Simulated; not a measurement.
# Simulated STM of Cu(111)-(√3×√3)R30°-Na, top site, part 2 of 3

Aim: Tersoff-Hamann images and vacuum spectra of Cu(111)-(√3×√3)R30°-Na, top site.

Plane-wave DFT, PBE, built-in PAW (the session's first sound run).

So far, work function, upper face (eV): step 2 (relaxation) 2.32.

### 3. Band densities for the images

This step: plane-wave DFT, PBE, built-in PAW; Tersoff-Hamann images.

In the Tersoff-Hamann model the current follows the density of the states between the Fermi level and the bias, at the tip's place. That density is a faint tail, so the mesh is dense, empty bands are added and converged tightly, and narrow windows give the spectrum.

The input, input.yaml:

```yaml
crystal:
  lattice:
    - [4.4213289857, 0.0, 0.0]
    - [2.2106644929, 3.8289832201, 0.0]
    - [0.0, 0.0, 26.2917190454]
  atoms:
    - { symbol: Cu, position: [0.0, 0.0, 0.3232957109] }
    - { symbol: Cu, position: [0.3333333333, 0.3333333333, 0.3232957109] }
    - { symbol: Cu, position: [0.6666666667, 0.6666666667, 0.3232957109] }
    - { symbol: Cu, position: [0.0, 0.66666667, 0.4025691304] }
    - { symbol: Cu, position: [0.33333333, 0.0, 0.4025691304] }
    - { symbol: Cu, position: [0.66666667, 0.33333333, 0.4025691304] }
    - { symbol: Cu, position: [0.0, 0.3383489724, 0.4821693738] }
    - { symbol: Cu, position: [0.3383489724, 0.6616510276, 0.4821693738] }
    - { symbol: Cu, position: [0.6616510276, 0.0, 0.4821693738] }
    - { symbol: Cu, position: [0.0, 0.0, 0.5572119267] }
    - { symbol: Cu, position: [0.3333333333, 0.3333333333, 0.5654781101] }
    - { symbol: Cu, position: [0.6666666667, 0.6666666667, 0.5654781101] }
    - { symbol: Na, position: [0.0, 0.0, 0.6564484557] }
kpoints:
  mp_grid: { grid: [18, 18, 1] }
hamiltonian:
  xc: pbe
scf:
  occupations: { method: fermi_dirac, width: 0.05 }
  convergence: { dr2_threshold: 1.0e-09 }
  n_extra_bands: 26
efield:
  axis: 3
  dipole_correction: true
  ramp_position: 0.97
  ramp_width: 0.06
output:
  band_densities:
    - { e_range: [-0.3, 0] }
    - { e_range: [-1.0, 0] }
    - { e_range: [-2.0, 0] }
    - { e_range: [0, 0.3] }
    - { e_range: [0, 1.0] }
    - { e_range: [0, 2.0] }
    - { e_range: [-2.0, -1.8] }
    - { e_range: [-1.8, -1.6] }
    - { e_range: [-1.6, -1.4] }
    - { e_range: [-1.4, -1.2] }
    - { e_range: [-1.2, -1.0] }
    - { e_range: [-1.0, -0.8] }
    - { e_range: [-0.8, -0.6] }
    - { e_range: [-0.6, -0.4] }
    - { e_range: [-0.4, -0.2] }
    - { e_range: [-0.2, 0.0] }
    - { e_range: [0.0, 0.2] }
    - { e_range: [0.2, 0.4] }
    - { e_range: [0.4, 0.6] }
    - { e_range: [0.6, 0.8] }
    - { e_range: [0.8, 1.0] }
    - { e_range: [1.0, 1.2] }
    - { e_range: [1.2, 1.4] }
    - { e_range: [1.4, 1.6] }
    - { e_range: [1.6, 1.8] }
    - { e_range: [1.8, 2.0] }
  band_residual_tolerance: 0.0001
  dos: { projected: true, e_range: [-5, 4] }
  write_potential: true
  write_density: true
  volumetric_format: npy
```

On the command line:

```
$ dft run input.yaml --threads 4 --pin off --max-ram 6144MiB --backend cpu --events-out ev --progress --plain --runs-dir out
```

Numbers of over 12 decimals in the logs are rounded to 6 here.

Log:

```text
[...]
Crystal: 13 atoms, lattice volume = 445.098 Å³
Basis set: ecut = 420 eV, 8769 PW (Γ)
Bands: 145, of which v1, the nominal top of the filled ones, is band 119 counted from 1 (118 counted from 0)
Symmetry: 6 space group operations
[...]
k-points: 37 of 324 (time reversal used)
[...]
SCF iter   1: F=—  HF=-80986.252179 eV  |F-HF|=—  |Δ(HF+E_count)|=         —  Δρ=2.16e-3  dr2=7.68e-2  ethr=1.77e-3  p=0.198 e·Å  D=8.03e-2 V/Å  ΔV_dip=-2.11 eV  dr2_dipole=1.01e-2  V_vac-E_F(+/−)=2.63/4.74 eV  ⟨swp⟩=6.7  Hψ=21837  notcnv=0  defer=346
[...]
SCF iter  15: F=-80986.253689 eV  HF=-80986.253689 eV  |F-HF|=1.47e-9  |Δ(HF+E_count)|=   1.85e-8  Δρ=5.56e-7  dr2=8.66e-10  ethr=1.00e-12  p=0.237 e·Å  D=9.64e-2 V/Å  ΔV_dip=-2.53 eV  dr2_dipole=5.94e-11  V_vac-E_F(+/−)=2.29/4.82 eV  ⟨swp⟩=16.1  Hψ=25466  notcnv=0
SCF 1 converged in 15 iterations: F = -80986.253689 eV  dr2 = 8.66e-10
[...]
SCF converged after 15 iterations
Free energy (F): -80986.253689 eV
[...]
Internal energy: -80986.219031 eV  (E = F + TS)
E sigma→0 (E₀):  -80986.236360 eV
Entropy (-TS):   -0.034658 eV (-2.666 meV/atom)
Fermi energy:    3.411141 eV
Dipole field:    D = 0.096361 V/Å  (p = 0.237026 e·Å, saw-weighted, corrected)
Work function:   Φ+ = 2.2911 eV   Φ− = 4.8246 eV
[...]
--- Band table (eV; the first three rows and the last of 37) ---
  k-point 0: bands = [... 115 lower, 1.8252, 2.7049, 3.5431, 5.5277, 6.7481, 6.7882, 6.8790, 7.0001, ... 22 higher]
  k-point 1: bands = [... 115 lower, 1.8301, 2.7889, 3.5923, 5.5592, 5.9889, 6.3440, 6.5886, 6.7764, ... 22 higher]
  k-point 2: bands = [... 115 lower, 1.9677, 2.9884, 3.7404, 5.0829, 5.6533, 5.8051, 5.9120, 6.1231, ... 22 higher]
  k-point 36: bands = [... 115 lower, 1.8579, 1.8669, 1.8669, 2.8132, 2.8585, 2.8585, 4.8675, 4.8675, ... 22 higher]
--- Band densities, each state counted as filled ---
  window                                       electrons  max residual (eV)  cut levels
  e_range: [-0.3, 0]                            1.425926             1.5e-6           0
  e_range: [-1, 0]                              4.580247             2.2e-6           0
  e_range: [-2, 0]                             37.320988             2.2e-6           0
  e_range: [0, 0.3]                             1.339506             1.2e-5           0
  e_range: [0, 1]                               4.691358             1.7e-5           0
  e_range: [0, 2]                               9.172840             4.7e-5           0
  e_range: [-2, -1.8]                          10.222222             1.2e-6           0
  e_range: [-1.8, -1.6]                        12.080247             1.5e-6           0
  e_range: [-1.6, -1.4]                         7.919753             1.9e-6           0
  e_range: [-1.4, -1.2]                         1.592593             2.1e-6           0
  e_range: [-1.2, -1]                           0.925926             2.0e-6           0
  e_range: [-1, -0.8]                           1.000000             2.2e-6           0
  e_range: [-0.8, -0.6]                         0.932099             2.0e-6           0
  e_range: [-0.6, -0.4]                         0.925926             2.2e-6           0
  e_range: [-0.4, -0.2]                         0.833333             1.4e-6           0
  e_range: [-0.2, 0]                            0.888889             1.5e-6           0
  e_range: [0, 0.2]                             1.006173             1.0e-5           0
  e_range: [0.2, 0.4]                           0.629630             1.2e-5           0
  e_range: [0.4, 0.6]                           1.111111             1.4e-5           0
  e_range: [0.6, 0.8]                           1.092593             1.7e-5           0
  e_range: [0.8, 1]                             0.851852             1.1e-5           0
  e_range: [1, 1.2]                             0.851852             8.4e-6           0
  e_range: [1.2, 1.4]                           0.981481             7.0e-6           0
  e_range: [1.4, 1.6]                           1.018519             4.7e-5           0
  e_range: [1.6, 1.8]                           0.629630             6.0e-6           0
  e_range: [1.8, 2]                             1.000000             6.0e-6           0
```

Run time: 89 s. Hardware: 4 threads of Intel Xeon 6975P-C (Granite Rapids), shared host; peak memory 3.4 GiB.

Numbers from this step:

```
energy at zero smearing        : -80986.2364 eV
work function, upper face      : 2.291 eV
work function, lower face      : 4.825 eV
dipole along the normal        : 0.2370 e·Å
decay constant at -0.3 V       : 0.7036 Å⁻¹
decay constant at -1 V         : 0.7393 Å⁻¹
decay constant at -2 V         : 0.7539 Å⁻¹
decay constant at +0.3 V       : 0.6236 Å⁻¹
decay constant at +1 V         : 0.6065 Å⁻¹
step between the vacuum levels : -2.534 eV
```

Tip height over the top atom over a1 and a2. Constant current at the density 1.099e-03 e/Å^3, sample bias +0.3 V.

Ten even steps from '_' (2.95 Å) to '@' (3.08 Å), each cell a mean:
```
@@@@@@@@%%%%##**++====--::............::----==++**##%%%%@@@@
@@@@@@@@%%%%####**++==--::::............::--====++**##%%%%@@
%%%%@@%%%%%%####**++==--::::....______....::----==++**####%%
##%%%%%%%%####****++==----::....________....::::--==++++**##
**##########****++++==----::....____________..::::--====++**
++++**********++++====----::....______________....::----====
======++++++++======----::::....________________....::::----
--------========------::::::....____________________....::::
::::::::::------::::::::::......______________________......
........::::::::::::..............______________________....
............................................................
......______________________................................
........______________________......::::::::::::::::::::::::
::::......____________________......::::--------------------
----::::....__________________....::::----==================
++==----::::....______________....::::--====++++++++**++++++
**++++==----::....____________....::----==++++******####****
####**++====--::::..__________....::----==++****######%%%%##
%%%%##****++==--::::....______....::----==++**####%%%%%%%%%%
@@%%%%####**++==--::::......__....::::--==++**####%%%%@@@@@@
@@@@@@%%%%##**++==--::::............::--==++++**##%%%%@@@@@@
@@@@@@@@%%####**++==--::::..........::::--==++**##%%%%@@@@@@
```
Columns: a1 from 0 to 0.967; rows upwards: a2 from 0 to 0.967.

Tip height over the top atom over a1 and a2. Constant current at the density 4.393e-03 e/Å^3, sample bias +1 V.

Ten even steps from '_' (2.95 Å) to '@' (3.09 Å), each cell a mean:
```
@@@@@@@@%%%%##**++++==--::............::----==++**##%%%%@@@@
@@@@@@@@%%%%####**++==--::::............::--====++**##%%%%@@
%%%%@@%%%%%%####**++==----::....______....::----==++**####%%
##%%%%%%%%####****++==----::....________....::::--==++++**##
**##########****++++==----::....____________..::::--====++**
++++**********++++====----::....______________....::----====
======++++++++======----::::....________________....::::----
------==========------::::::....____________________....::::
::::::::::------::::::::::......______________________......
........::::::::::::..............______________________....
............................................................
......______________________................................
........______________________......::::::::::::::::::::::::
::::......____________________......::::--------------------
----::::....__________________....::::----========++++======
++====--::::....______________....::::--====++++++++**++++++
**++++==----::....____________....::----==++++******####****
####**++++==--::::..__________....::----==++****######%%%%##
%%%%##****++==--::::....______....::----==++**####%%%%%%%%%%
@@%%%%####**++==--::::......__....::::--==++**####%%%%@@@@@@
@@@@@@%%%%##**++==--::::............::--==++****##%%%%@@@@@@
@@@@@@@@%%####**++==--::::..........::::--==++**##%%%%@@@@@@
```
Columns: a1 from 0 to 0.967; rows upwards: a2 from 0 to 0.967.

Tip height over the top atom over a1 and a2. Constant current at the density 7.432e-04 e/Å^3, sample bias +1 V.

Values in Å, 12 rows by 16 columns, each cell a mean:
```
4.528 4.527 4.523 4.516 4.509 4.503 4.497 4.493 4.491 4.491 4.495 4.500 4.506 4.513 4.520 4.525
4.522 4.523 4.521 4.516 4.511 4.504 4.499 4.494 4.490 4.489 4.491 4.494 4.500 4.506 4.512 4.518
4.512 4.514 4.514 4.512 4.508 4.504 4.499 4.494 4.490 4.488 4.488 4.490 4.493 4.498 4.503 4.508
4.503 4.506 4.506 4.506 4.504 4.501 4.497 4.493 4.490 4.488 4.486 4.487 4.489 4.492 4.496 4.500
4.495 4.497 4.498 4.498 4.498 4.497 4.495 4.492 4.490 4.488 4.487 4.487 4.487 4.489 4.491 4.493
4.491 4.492 4.492 4.493 4.492 4.492 4.492 4.491 4.491 4.490 4.490 4.490 4.490 4.490 4.490 4.491
4.492 4.491 4.489 4.488 4.488 4.488 4.489 4.490 4.491 4.492 4.493 4.494 4.495 4.494 4.494 4.493
4.497 4.494 4.491 4.488 4.487 4.486 4.487 4.489 4.491 4.494 4.497 4.500 4.501 4.502 4.501 4.499
4.505 4.501 4.496 4.492 4.489 4.487 4.487 4.489 4.492 4.496 4.500 4.504 4.508 4.509 4.510 4.508
4.514 4.509 4.504 4.498 4.494 4.490 4.488 4.489 4.492 4.496 4.502 4.507 4.512 4.516 4.518 4.517
4.523 4.519 4.512 4.506 4.500 4.494 4.491 4.490 4.491 4.495 4.501 4.507 4.513 4.519 4.524 4.525
4.529 4.525 4.519 4.512 4.506 4.499 4.494 4.491 4.491 4.493 4.498 4.505 4.511 4.518 4.525 4.529
```
Columns: a1 from 0 to 0.967; rows upwards: a2 from 0 to 0.967.

Tip height over the top atom over a1 and a2. Constant current at the density 7.003e-05 e/Å^3, sample bias -0.3 V.

Values in Å, 12 rows by 16 columns, each cell a mean:
```
4.526 4.525 4.520 4.514 4.509 4.502 4.497 4.493 4.492 4.492 4.495 4.500 4.505 4.511 4.517 4.523
4.519 4.520 4.518 4.514 4.509 4.504 4.499 4.494 4.491 4.490 4.492 4.495 4.500 4.505 4.510 4.516
4.511 4.513 4.512 4.511 4.507 4.503 4.499 4.494 4.491 4.489 4.489 4.491 4.494 4.498 4.503 4.507
4.503 4.505 4.506 4.505 4.504 4.501 4.497 4.494 4.491 4.489 4.488 4.488 4.490 4.493 4.496 4.500
4.496 4.497 4.499 4.499 4.498 4.497 4.495 4.493 4.491 4.490 4.489 4.488 4.489 4.490 4.492 4.494
4.492 4.493 4.493 4.493 4.493 4.493 4.493 4.492 4.492 4.491 4.491 4.491 4.491 4.491 4.491 4.492
4.493 4.492 4.490 4.490 4.489 4.489 4.490 4.491 4.492 4.493 4.494 4.495 4.495 4.495 4.495 4.494
4.497 4.494 4.492 4.490 4.488 4.488 4.488 4.490 4.492 4.495 4.498 4.500 4.501 4.501 4.501 4.499
4.504 4.501 4.497 4.493 4.490 4.488 4.488 4.490 4.492 4.496 4.500 4.504 4.507 4.508 4.508 4.507
4.512 4.508 4.503 4.499 4.494 4.491 4.489 4.490 4.492 4.496 4.501 4.506 4.511 4.514 4.516 4.515
4.521 4.516 4.511 4.505 4.500 4.495 4.492 4.491 4.492 4.496 4.500 4.506 4.512 4.517 4.522 4.523
4.527 4.523 4.517 4.511 4.505 4.499 4.495 4.492 4.492 4.494 4.499 4.504 4.510 4.516 4.522 4.526
```
Columns: a1 from 0 to 0.967; rows upwards: a2 from 0 to 0.967.

Density over a1 and a2. Constant height 4.5 Å over the top atom, sample bias -0.3 V.

Ten even steps from '0' (6.88 × 1e-5 e/Å³) to '9' (7.30 × 1e-5 e/Å³), each cell a mean:
```
999887654432211001112334567889
999887665432211000111233456778
888877665433211000001123345667
677776655433211000000112234556
566666554433211000000011223445
445555544432211000000000112234
334444443332211000000000011222
223333333222111000000000001112
112222222221111000000000000011
111111111111111000000000000001
011111111111000000000000000000
100000000000000011111111111111
111000000000000011111222222111
211100000000000011122223332222
322111000000000011223333444333
433221100000000011223344455444
544332110000000011233445556655
665443221100000011233455667776
776554322110000011233456677887
887665433211000011223456678899
998776543321110011223445678899
999876654322111011123345677899
```
Columns: a1 from 0 to 0.967; rows upwards: a2 from 0 to 0.967.

The local density of states 4 A over the top atom by energy, zero at the Fermi level; values in e/(Å³ eV):

```csv
energy (eV),mean over the cell,over Na (atom 13)
-1.90,9.8e-6,1.0e-5
-1.70,1.1e-5,1.2e-5
-1.50,2.1e-5,2.2e-5
-1.30,3.7e-5,4.0e-5
-1.10,4.3e-5,4.5e-5
-0.90,8.0e-5,8.5e-5
-0.70,1.2e-4,1.2e-4
-0.50,1.6e-4,1.7e-4
-0.30,2.5e-4,2.7e-4
-0.10,5.5e-4,5.8e-4
0.10,6.8e-4,7.1e-4
0.30,0.00143,0.00150
0.50,0.00211,0.00222
0.70,0.00162,0.00171
0.90,0.00110,0.00118
1.10,0.00206,0.00220
1.30,0.00142,0.00151
1.50,0.00220,0.00238
1.70,8.3e-4,0.00107
1.90,0.00231,0.00271
```

States from -0.3 to 0 eV. Table of planar mean of the window's density by height over the top atom:

```csv
height over the top atom (Å),planar mean of the window's density (e/Å³)
1.50,0.00243
1.75,0.00206
2.00,0.00168
2.25,0.00132
2.50,0.00101
2.75,7.6e-4
3.00,5.5e-4
3.25,4.0e-4
3.50,2.9e-4
3.75,2.0e-4
4.00,1.4e-4
4.25,1.0e-4
4.50,7.0e-5
4.75,4.8e-5
5.00,3.3e-5
5.25,2.3e-5
5.50,1.5e-5
5.75,1.0e-5
6.00,7.0e-6
6.25,4.7e-6
6.50,3.1e-6
6.75,2.1e-6
7.00,1.4e-6
7.25,9.1e-7
```

Projected DOS per atom over height of the atomic layer and energy from the Fermi level. Layers: Cu3 Cu3 Cu3 Cu3 Na from below.

Values in states/eV, 22 rows by 5 columns, each cell a mean:
```
0.03 0.04 0.04 0.04 0.05
0.05 0.05 0.05 0.04 0.07
0.07 0.07 0.07 0.05 0.09
0.11 0.12 0.11 0.09 0.23
0.12 0.13 0.12 0.10 0.26
0.14 0.15 0.14 0.12 0.33
0.18 0.20 0.19 0.17 0.42
0.21 0.20 0.19 0.19 0.42
0.24 0.22 0.22 0.24 0.47
0.27 0.24 0.23 0.26 0.47
0.31 0.26 0.26 0.29 0.39
0.36 0.30 0.31 0.34 0.30
0.55 0.34 0.36 0.43 0.22
4.30 3.78 3.32 2.91 0.14
4.73 3.21 3.65 5.05 0.10
3.51 2.70 2.86 3.46 0.25
4.96 3.66 3.62 4.79 0.17
2.33 2.96 2.99 3.27 0.07
1.85 2.32 2.32 2.14 0.01
1.29 2.35 2.31 1.43 0.00
0.82 1.72 1.68 0.91 0.01
0.50 1.13 1.12 0.51 0.02
```
Columns: height of the atomic layer (Å) from 8.5 to 17.3 (not evenly spaced); rows upwards: energy from the Fermi level (eV) from -4.97 to 3.92.

Band density in the ca plane at fractional y = 0.000, with atoms of Cu and Na within 0.2 Å of it.

Ten steps, logarithmic in the rise over the least value, from '0' (0.00 Å⁻³) to '9' (0.15 Å⁻³), each cell a mean:
```
68742233222233322587432112312221100000000000
34422233222333322344332211112221100000000000
33322233222356432333322221222221100000000000
33322233223489732233322222222211100000000000
33322233223478632233322222222211100000000000
33322333322345322233322222222211100000000000
33323357532333222233322222222211100000000000
33323489842233222233322222222211100000000000
33333378732233222333322222222211100000000000
33322344332233322333332211122221100000000000
46632233222233322465332211112221100000000000
69842223222233222698432113412221100000000000
```
Columns run along c (16.0 Å, from fractional 0.31 to 0.92 of the cell), rows up along a (4.4 Å). Atoms in or near the plane, at fractional coordinates: Cu at (0.32, 0.00), Cu at (0.40, 0.33), Cu at (0.48, 0.66), Cu at (0.56, 0.00), Na at (0.66, 0.00).

Band density in the ca plane at fractional y = 0.000, with atoms of Cu and Na within 0.2 Å of it.

Ten steps, logarithmic in the rise over the least value, from '0' (0.00 Å⁻³) to '9' (0.58 Å⁻³), each cell a mean:
```
58741222222222222687432112201111000000000000
34422222222233222344322110011111000000000000
33222222222356422222222211111111000000000000
22222222222489732222222211111110000000000000
22222222222488632222222211111110000000000000
22222233222345322222222211111110000000000000
22222357532222222222222211111110000000000000
22222379842222222222222211111110000000000000
22222378732222222222222211111110000000000000
33322234322222222333222111111111000000000000
46631222222222222466332111101111000000000000
69841122222222222698432113311111000000000000
```
Columns run along c (16.0 Å, from fractional 0.31 to 0.92 of the cell), rows up along a (4.4 Å). Atoms in or near the plane, at fractional coordinates: Cu at (0.32, 0.00), Cu at (0.40, 0.33), Cu at (0.48, 0.66), Cu at (0.56, 0.00), Na at (0.66, 0.00).

[end of part 2 of 3]

[Logs are printed without paths, hosts, clocks, repeated set-up lines and the standing remarks that a program may print on its own settings, such as how far it seeks lower states.]

[Hosts, paths, dates, database ids (printed as entryN), source tags and the programs' standing remarks are cut or masked in the printed files.]
